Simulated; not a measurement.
# Be(0001) + 1 ML Li (top) / vacuum / Be(0001): current against voltage, part 2 of 2

Does a monolayer on one electrode make the current depend on the sign of the bias? Case: Be(0001) + 1 ML Li (top) / vacuum / Be(0001).

unnamed code; plane-wave DFT, PBE, PAW files; relaxation of a short slab with its outermost layers held (the session's first sound run).

So far. Step 2 (Relaxing the junction's middle): The largest force component on a free atom ends at 0.0071 eV/Å, under the tolerance of 0.03, after 5 steps.

## 3. Under bias

Bulk layers are now laid under and over the relaxed middle, so that the leads repeat exactly. The density is solved on a 10×10 mesh with one point along the slab's normal, since vacuum closes the cell; the transmission takes a finer 22×22 mesh, because tunnelling weighs small parts of the zone. The current is taken at 300 K, and the energy step of 0.036 eV resolves that Fermi function; the density is filled with the wider smearing of 0.1 eV, which the coarser mesh needs. The outer part of each lead acts as a reservoir. Both signs of the bias are run because the two electrodes differ.

This step: plane-wave DFT, PBE, PAW files; density and current solved under bias between two reservoirs (Landauer), middle relaxed in a short slab, bulk layers laid on.

System of this step: Be(0001) + 1 ML Li (top) / vacuum / Be(0001). The cell holds 28 atoms: 27 Be and 1 Li. Its edges and angles: a = 2.287 Å, b = 2.287 Å, c = 65.911 Å, α = 90.0°, β = 90.0°, γ = 120.0°. It derives from Be. Regions: left lead, 15 atoms (14 Be and 1 Li); right lead, 13 atoms (13 Be). Vacuum lies along c.

input.yaml

```yaml
crystal:
  lattice:
    - [2.2866, 0.0, 0.0]
    - [-1.1433, 1.9802536883, 0.0]
    - [0.0, 0.0, 65.9114414603]
  atoms:
    - { symbol: Be, position: [0.3333333333, 0.6666666667, 0.106203109] }
    - { symbol: Be, position: [0.0, 0.0, 0.1333857947] }
    - { symbol: Be, position: [0.3333333333, 0.6666666667, 0.1605684805] }
    - { symbol: Be, position: [0.0, 0.0, 0.1877511662] }
    - { symbol: Be, position: [0.3333333333, 0.6666666667, 0.2149338519] }
    - { symbol: Be, position: [0.0, 0.0, 0.2421165377] }
    - { symbol: Be, position: [0.3333333333, 0.6666666667, 0.2692992234] }
    - { symbol: Be, position: [0.0, 0.0, 0.2964819092] }
    - { symbol: Be, position: [0.3333333333, 0.6666666667, 0.3236645949] }
    - { symbol: Be, position: [0.0, 0.0, 0.3508472806] }
    - { symbol: Be, position: [0.3333333333, 0.6666666667, 0.3780299664] }
    - { symbol: Be, position: [0.0, 0.0, 0.4052126521] }
    - { symbol: Be, position: [0.3333333333, 0.6666666667, 0.4326595696] }
    - { symbol: Be, position: [0.0, 0.0, 0.4602650461] }
    - { symbol: Li, position: [0.0, 0.0, 0.4950221855] }
    - { symbol: Be, position: [0.0, 0.0, 0.5667307589] }
    - { symbol: Be, position: [0.3333333333, 0.6666666667, 0.5947873479] }
    - { symbol: Be, position: [0.0, 0.0, 0.6219700336] }
    - { symbol: Be, position: [0.3333333333, 0.6666666667, 0.6491527194] }
    - { symbol: Be, position: [0.0, 0.0, 0.6763354051] }
    - { symbol: Be, position: [0.3333333333, 0.6666666667, 0.7035180908] }
    - { symbol: Be, position: [0.0, 0.0, 0.7307007766] }
    - { symbol: Be, position: [0.3333333333, 0.6666666667, 0.7578834623] }
    - { symbol: Be, position: [0.0, 0.0, 0.7850661481] }
    - { symbol: Be, position: [0.3333333333, 0.6666666667, 0.8122488338] }
    - { symbol: Be, position: [0.0, 0.0, 0.8394315195] }
    - { symbol: Be, position: [0.3333333333, 0.6666666667, 0.8666142053] }
    - { symbol: Be, position: [0.0, 0.0, 0.893796891] }
kpoints:
  mp_grid: { grid: [10, 10, 1] }
hamiltonian:
  xc: pbe
scf:
  occupations: { method: fermi_dirac, width: 0.1 }
  max_iter: 80
output:
  current_voltage:
    leads: [[4, 6], [22, 24]]
    bias: [0.5, -0.5, 1.0, -1.0]
    kmesh: [22, 22]
    de: 0.036
    electrode_ends: [14, 15]
  write_potential: true
  write_density: true
  volumetric_format: npy
  elf: true
```

The run is started by

```console
$ dft run input.yaml --threads 8 --pin off --max-ram 14336MiB --backend cpu --events-out ev --progress --plain --runs-dir out
```

Numbers of over 12 decimals in the logs are rounded to 6 here.

Output:

```text
[...]
Crystal: 28 atoms, lattice volume = 298.450 Å³
Basis set: ecut = 420 eV, 5801 PW (Γ)
Bands: 57, of which v1, the nominal top of the filled ones, is band 29 counted from 1 (28 counted from 0)
Symmetry: 6 space group operations
[...]
k-points: 14 of 100 (time reversal used)
[...]
SCF iter   1: F=—  HF=-2706.799410 eV  |F-HF|=—  |Δ(HF+E_count)|=         —  Δρ=6.90e-3  dr2=3.91e1  ethr=1.77e-3  ⟨swp⟩=9.9  Hψ=5695  notcnv=0  defer=149
[...]
SCF iter   8: F=-2706.513979 eV  HF=-2706.513979 eV  |F-HF|=4.83e-8  |Δ(HF+E_count)|=   1.01e-8  Δρ=1.85e-6  dr2=5.95e-8  ethr=1.75e-10  ⟨swp⟩=21.1  Hψ=5039  notcnv=0
SCF 1 converged in 8 iterations: F = -2706.513979 eV  dr2 = 5.95e-8
[...]
bias +0 V, iteration  1: dr2 8.05e-2 eV, mean Fermi level 4.6306 eV
bias +0 V, iteration  2: dr2 7.58e-4 eV, mean Fermi level 4.6329 eV
bias +0 V, iteration  3: dr2 7.62e-5 eV, mean Fermi level 4.6331 eV
bias +0 V, iteration  4: dr2 1.52e-6 eV, mean Fermi level 4.6331 eV
bias +0 V, iteration  5: dr2 1.40e-7 eV, mean Fermi level 4.6331 eV
bias +0 V, iteration  6: dr2 8.47e-9 eV, mean Fermi level 4.6331 eV
bias +0.5 V, iteration  1: dr2 4.81e1 eV, mean Fermi level 4.6277 eV
bias +0.5 V, iteration  2: dr2 5.35e0 eV, mean Fermi level 4.6284 eV
bias +0.5 V, iteration  3: dr2 1.24e-1 eV, mean Fermi level 4.6153 eV
bias +0.5 V, iteration  4: dr2 3.28e-3 eV, mean Fermi level 4.6163 eV
bias +0.5 V, iteration  5: dr2 5.09e-4 eV, mean Fermi level 4.6169 eV
bias +0.5 V, iteration  6: dr2 2.08e-5 eV, mean Fermi level 4.6170 eV
bias +0.5 V, iteration  7: dr2 1.38e-6 eV, mean Fermi level 4.6171 eV
bias +0.5 V, iteration  8: dr2 3.13e-7 eV, mean Fermi level 4.6171 eV
bias +0.5 V, iteration  9: dr2 4.06e-9 eV, mean Fermi level 4.6171 eV
bias -0.5 V, iteration  1: dr2 3.40e-1 eV, mean Fermi level 4.6394 eV
bias -0.5 V, iteration  2: dr2 5.15e-2 eV, mean Fermi level 4.6389 eV
bias -0.5 V, iteration  3: dr2 8.09e-3 eV, mean Fermi level 4.6392 eV
bias -0.5 V, iteration  4: dr2 3.25e-4 eV, mean Fermi level 4.6393 eV
bias -0.5 V, iteration  5: dr2 1.14e-4 eV, mean Fermi level 4.6393 eV
bias -0.5 V, iteration  6: dr2 2.98e-6 eV, mean Fermi level 4.6394 eV
bias -0.5 V, iteration  7: dr2 3.81e-7 eV, mean Fermi level 4.6394 eV
bias -0.5 V, iteration  8: dr2 1.54e-7 eV, mean Fermi level 4.6394 eV
bias -0.5 V, iteration  9: dr2 2.10e-8 eV, mean Fermi level 4.6395 eV
bias +1 V, iteration  1: dr2 2.46e0 eV, mean Fermi level 4.5882 eV
bias +1 V, iteration  2: dr2 5.31e-1 eV, mean Fermi level 4.5962 eV
bias +1 V, iteration  3: dr2 1.56e-2 eV, mean Fermi level 4.5991 eV
bias +1 V, iteration  4: dr2 7.19e-4 eV, mean Fermi level 4.5980 eV
bias +1 V, iteration  5: dr2 3.32e-4 eV, mean Fermi level 4.5982 eV
bias +1 V, iteration  6: dr2 2.03e-4 eV, mean Fermi level 4.5983 eV
bias +1 V, iteration  7: dr2 8.63e-5 eV, mean Fermi level 4.5983 eV
bias +1 V, iteration  8: dr2 1.27e-5 eV, mean Fermi level 4.5984 eV
bias +1 V, iteration  9: dr2 7.11e-6 eV, mean Fermi level 4.5984 eV
bias +1 V, iteration 10: dr2 9.95e-7 eV, mean Fermi level 4.5985 eV
bias +1 V, iteration 11: dr2 2.60e-7 eV, mean Fermi level 4.5985 eV
bias +1 V, iteration 12: dr2 2.09e-8 eV, mean Fermi level 4.5985 eV
bias -1 V, iteration  1: dr2 1.23e0 eV, mean Fermi level 4.6498 eV
bias -1 V, iteration  2: dr2 1.06e0 eV, mean Fermi level 4.6455 eV
bias -1 V, iteration  3: dr2 3.78e-2 eV, mean Fermi level 4.6460 eV
bias -1 V, iteration  4: dr2 6.00e-3 eV, mean Fermi level 4.6460 eV
bias -1 V, iteration  5: dr2 1.46e-2 eV, mean Fermi level 4.6459 eV
bias -1 V, iteration  6: dr2 5.00e-3 eV, mean Fermi level 4.6476 eV
bias -1 V, iteration  7: dr2 2.26e-3 eV, mean Fermi level 4.6465 eV
bias -1 V, iteration  8: dr2 4.77e-4 eV, mean Fermi level 4.6472 eV
bias -1 V, iteration  9: dr2 1.37e-4 eV, mean Fermi level 4.6471 eV
bias -1 V, iteration 10: dr2 7.57e-7 eV, mean Fermi level 4.6474 eV
bias -1 V, iteration 11: dr2 9.44e-8 eV, mean Fermi level 4.6474 eV
transmission: 205 of 2028 steps passed
transmission: 416 of 2028 steps passed
[...]
transmission: 2028 of 2028 steps passed
WARN: The output density's exchange-correlation potential varies sharply where the density is thin. Do not read a vacuum level from v_tot or v_xc, or from such a field of the output density. On a cell that repeats whose density bears no net charge and no dipole along the vacuum's axis use v_es (v_loc + v_h of the components); under efield.dipole_correction with no amplitude use v_es + v_field, which holds any externa [...]
SCF converged after 8 iterations
Free energy (F): -2706.513979 eV
[...]
Internal energy: -2706.348118 eV  (E = F + TS)
E sigma→0 (E₀):  -2706.431049 eV
Entropy (-TS):   -0.165861 eV (-5.924 meV/atom)
Fermi energy:    4.625412 eV
[...]
--- Band table (eV; the first three rows and the last of 14) ---
  k-point 0: bands = [... 25 lower, 0.0417, 0.3263, 1.8018, 2.0439, 2.0638, 3.1391, 6.1556, 6.2969, ... 24 higher]
  k-point 1: bands = [... 25 lower, 0.3869, 0.6782, 2.1336, 2.3704, 2.3900, 3.4057, 6.2610, 6.4033, ... 24 higher]
  k-point 2: bands = [... 25 lower, 1.4021, 1.7200, 3.1075, 3.3283, 3.3455, 4.1751, 6.4990, 6.6446, ... 24 higher]
  k-point 13: bands = [... 25 lower, 4.3932, 4.4729, 4.4836, 4.4953, 4.6320, 4.6720, 4.7995, 4.8200, ... 24 higher]
--- Current–voltage curve ---
  leads      : [4, 6] from 7.00 to 26.71 and [22, 24] from 39.20 to 58.91 Å, reservoirs outside 19.54 and 46.37
  electrodes : end at 32.63 and 37.35 Å
  density    : 79 bands, filled at a thermal energy of 1.000e-1 eV; current at 300 K
  bias (V)   current (A)   every other point   every other energy   edges, levels   drop (V)   electrons moved   misfit (meV)   iterations
        +0      0.0000e0            0.0000e0             0.0000e0        0.0000e0     +0.000            0.00e0           80.1   6
      +0.5     2.1009e-8           1.4373e-8            2.0998e-8      1.4935e-11     +0.493           4.91e-3           82.0   9
      -0.5    -2.1545e-8          -1.3394e-8           -2.1527e-8      8.8381e-12     -0.489          -1.75e-3           71.8   9
        +1     4.1728e-8           2.1070e-8            4.1724e-8      9.2168e-12     +0.986           1.06e-2           81.9   12
        -1    -5.2963e-8          -2.3974e-8           -5.2992e-8      1.8069e-12     -0.968          -1.45e-3           54.5   11
  At 0 V the conductance is 7.6993e-8 S, 1.7003e12 S/m².
```

Elapsed: 65 s, on 8 threads of Arm Neoverse V2, shared host; peak memory 1.4 GiB.

Reading the cycles: dr2 is the Hartree energy of the density residual (eV), the measure of convergence; HF is the Harris–Foulkes estimate of the energy, which meets the free energy F at convergence.

Numbers from this step:

```yaml
free_energy: -2706.5140 eV
energy_at_zero_smearing: -2706.4310 eV
fermi_energy: 4.625 eV
conductance_at_0_v: 1.70e12 S/m²
conductance_at_0_v_per_cell: 9.94e-4 G₀
current_at_0p5_v: 2.10e-8 A
voltage_drop_at_0p5_v: 0.4935 V
current_at_minus_0p5_v: -2.15e-8 A
voltage_drop_at_minus_0p5_v: -0.4894 V
current_at_1_v: 4.17e-8 A
voltage_drop_at_1_v: 0.9863 V
current_at_minus_1_v: -5.30e-8 A
voltage_drop_at_minus_1_v: -0.9678 V
cell_area: 4.528 Å²
i_v_at_the_lowest_positive_bias_per_cell: 5.42e-4 G₀
```

Cell area 4.528 Å². The current through one cell, I by bias:

```csv
bias (V),"current through one cell, I (nA)"
-1.000,-53.0
-0.500,-21.5
0.000,0
0.500,21.0
1.000,41.7
```

Curves for up to five of the biases; the window between the two Fermi levels is ±V/2. The transmission per spin, zone mean by energy, zero at the mean Fermi level; read off at these points:

```csv
energy (eV),0 V,0.5 V,-0.5 V,1 V,-1 V
-0.792,-,-,-,3.3e-4,5.7e-4
-0.720,-,-,-,3.5e-4,5.2e-4
-0.648,-,-,-,4.3e-4,5.6e-4
-0.540,-,6.3e-4,7.5e-4,4.2e-4,6.0e-4
-0.468,-,6.9e-4,7.3e-4,3.9e-4,5.9e-4
-0.396,-,8.3e-4,7.7e-4,3.7e-4,5.2e-4
-0.324,-,8.0e-4,7.9e-4,2.5e-4,4.5e-4
-0.252,0.00102,7.2e-4,7.6e-4,2.7e-4,4.3e-4
-0.144,0.00112,7.0e-4,6.1e-4,2.7e-4,4.2e-4
-0.072,0.00110,4.7e-4,5.6e-4,2.3e-4,3.1e-4
0.000,9.9e-4,4.9e-4,5.4e-4,2.2e-4,2.8e-4
0.072,9.3e-4,4.9e-4,5.3e-4,6.0e-4,5.6e-4
0.144,8.5e-4,4.0e-4,4.6e-4,6.9e-4,7.6e-4
0.252,6.4e-4,5.0e-4,3.7e-4,6.5e-4,9.0e-4
0.324,-,5.5e-4,2.2e-4,7.0e-4,9.5e-4
0.396,-,3.1e-4,2.1e-4,0.00107,0.00112
0.468,-,3.5e-4,2.0e-4,0.00117,0.00158
0.540,-,1.0e-4,1.1e-4,0.00113,0.00147
0.648,-,-,-,7.7e-4,8.7e-4
0.720,-,-,-,7.2e-4,9.2e-4
0.792,-,-,-,5.9e-4,8.0e-4
```

The open channels of the leads at 0 V, zone mean by energy, zero at the Fermi level:

```csv
energy (eV),channels left,channels right
-0.288,0.248,0.223
-0.252,0.223,0.223
-0.216,0.223,0.223
-0.180,0.223,0.223
-0.144,0.223,0.223
-0.108,0.198,0.198
-0.072,0.198,0.198
-0.036,0.198,0.186
0.000,0.186,0.186
0.036,0.186,0.186
0.072,0.186,0.186
0.108,0.161,0.161
0.144,0.161,0.161
0.180,0.136,0.136
0.216,0.136,0.136
0.252,0.136,0.136
0.288,0.136,0.136
```

The Hartree potential energy less that at 0 V, planar mean by z:

```csv
z (Å),0.5 V (eV),-0.5 V (eV),1 V (eV),-1 V (eV)
2.5,0.0957,-0.105,0.191,-0.206
5.0,0.204,-0.210,0.406,-0.420
7.5,0.233,-0.241,0.464,-0.480
10.0,0.234,-0.243,0.465,-0.485
12.5,0.234,-0.243,0.465,-0.486
15.0,0.233,-0.240,0.464,-0.477
17.5,0.232,-0.234,0.462,-0.464
20.0,0.233,-0.238,0.462,-0.471
22.5,0.233,-0.239,0.463,-0.472
25.0,0.232,-0.230,0.462,-0.448
27.5,0.230,-0.220,0.460,-0.424
30.0,0.227,-0.191,0.459,-0.341
32.5,0.233,-0.154,0.474,-0.220
35.0,-0.0405,0.126,-0.0308,0.175
37.5,-0.242,0.210,-0.496,0.375
40.0,-0.259,0.239,-0.524,0.455
42.5,-0.263,0.247,-0.529,0.483
45.0,-0.262,0.253,-0.527,0.502
47.5,-0.258,0.251,-0.518,0.497
50.0,-0.259,0.253,-0.521,0.505
52.5,-0.267,0.255,-0.536,0.509
55.0,-0.267,0.255,-0.537,0.511
57.5,-0.265,0.255,-0.532,0.513
60.0,-0.258,0.248,-0.519,0.500
62.5,-0.166,0.156,-0.333,0.317
65.0,-0.0557,0.0454,-0.112,0.0952
```

Electrostatic potential energy in the ca plane at fractional y = 1.000, with atoms of Be and Li within 0.2 Å of it. With pseudopotentials it is smooth inside the atoms' cores, unlike the true potential.

Ten even steps from '0' (-38 eV) to '9' (9 eV), each cell a mean:
```
16888886202788888620268742268999999973015888
47888887535888888743578864578999999986347888
88876788878887678887889887789999999998788887
88876788888887678888899988889999999999889876
88876788878887678887889988889999999998888886
68887888656888788865689876689999999987568887
26888887202788888720278852368999999984016888
06888886101688888610168740168999999972005899
```
Columns run along c (16.0 Å, from fractional 0.36 to 0.60 of the cell; values clipped at the 3rd and 97th percentile), rows up along a (2.3 Å). Atoms in or near the plane, at fractional coordinates: Be at (0.41, 0.00), Be at (0.46, 0.00), Li at (0.50, 0.00), Be at (0.57, 0.00).

Valence density in the ca plane at fractional y = 1.000, with atoms of Be and Li within 0.2 Å of it. It is the smooth field of the valence electrons, not physical close to the nuclei.

Ten steps, logarithmic in the rise over the least value, from '0' (0.0 e/Å³) to '9' (7.2 e/Å³), each cell a mean:
```
23333333222333333322222269831000000112222333
33333333323333333332222135511000000122233333
33333333333333333333222111111000000122333333
33333333333333333333222111111000000122333333
33333333333333333333222111111000000122333333
33333333333333333333222123211000000122333333
23333333222333333322222258721000000122223333
23333333212333333321222279931000000112112333
```
Columns run along c (16.0 Å, from fractional 0.36 to 0.60 of the cell), rows up along a (2.3 Å). Atoms in or near the plane, at fractional coordinates: Be at (0.41, 0.00), Be at (0.46, 0.00), Li at (0.50, 0.00), Be at (0.57, 0.00).

ELF in the ca plane at fractional y = 1.000, with atoms of Be and Li within 0.2 Å of it. It is the smooth field of the valence electrons, not physical close to the nuclei.

Ten even steps from '0' (0.02 × 1e-1) to '9' (9.60 × 1e-1), each cell a mean:
```
04777774000577777400034139811431002331002577
25666665212566666521255103202531002443224566
56544456555654445555666410026641002567665554
66532356666653235666776532357741002578766543
56543456555654345656666421136641002577765553
35665665424566566533455200004531002455434565
04677774101577777410134128601431002331003577
04777774000477877400023049921331002320002577
```
Columns run along c (16.0 Å, from fractional 0.36 to 0.60 of the cell), rows up along a (2.3 Å). Atoms in or near the plane, at fractional coordinates: Be at (0.41, 0.00), Be at (0.46, 0.00), Li at (0.50, 0.00), Be at (0.57, 0.00).

The biased cycles converged, and the potential of a lead differs from one period to the next by at most 82 meV, more than the few hundredths of an eV wanted.

By hand: at 1 V the transmission averages 5.3e-4 per spin between −V/2 and V/2, so I ≈ G0 T V = 7.748×10⁻⁵ S × 5.3e-4 × 1 V = 4.1e-8 A, against 4.2e-8 A from the program's sum.

## 4. Differences of the sweep

This step: plane-wave DFT, PBE, PAW files; density and current solved under bias between two reservoirs (Landauer), differences of the sweep.

dI/dV by differences against bias:

```csv
bias (V),dI/dV by differences (G0 a cell)
-0.750,8.1e-4
-0.250,5.6e-4
0.250,5.4e-4
0.750,5.3e-4
```

Rectification, by row:

```csv
|V| (V),I(+V) / |I(-V)|
0.5,0.9751
1,0.7879
```

## 5. What came out

| Property | Result |
| --- | --- |
| conductance at 0 V | 1.7e12 S/m² |
| current density at -1 V | -1.17e12 A/m² |
| current density at -0.5 V | -4.76e11 A/m² |
| current density at 0.5 V | 4.64e11 A/m² |
| current density at 1 V | 9.22e11 A/m² |
| voltage drop at 1 V | 0.986 V |

**Reading.** The junction passes 9.2e11 A/m² at 1 V and has a conductance of 1.7e12 S/m² at 0 V. With 9.9e-4 G0 per surface cell the junction is in the tunnelling regime. 98.6 % of the bias falls between the cuts in the two leads at 1 V, the rest at the reservoirs. The conductance at 0 V is 1.8 times I/V at 0.5 V: the 0 V transmission averaged over ±0.25 eV is 9.6e-4; the step from there to 5.4e-4 is the change of the transmission under bias. The leads' potential fails to repeat by up to 82 meV, more than the few hundredths of an eV wanted. On every other k-point the current differs by up to 55 % (at -1 V), so these currents give the order of magnitude alone. After relaxation the Li layer stands 2.3 Å over the lower face and 4.7 Å under the upper one. A full monolayer in a 1×1 cell is an idealisation; many of these adsorbates order at lower coverage.

[Logs are printed without paths, hosts, clocks, repeated set-up lines and the standing remarks that a program may print on its own settings, such as how far it seeks lower states.]

[Hosts, paths, dates, database ids (printed as entryN), source tags and the programs' standing remarks are cut or masked in the printed files.]
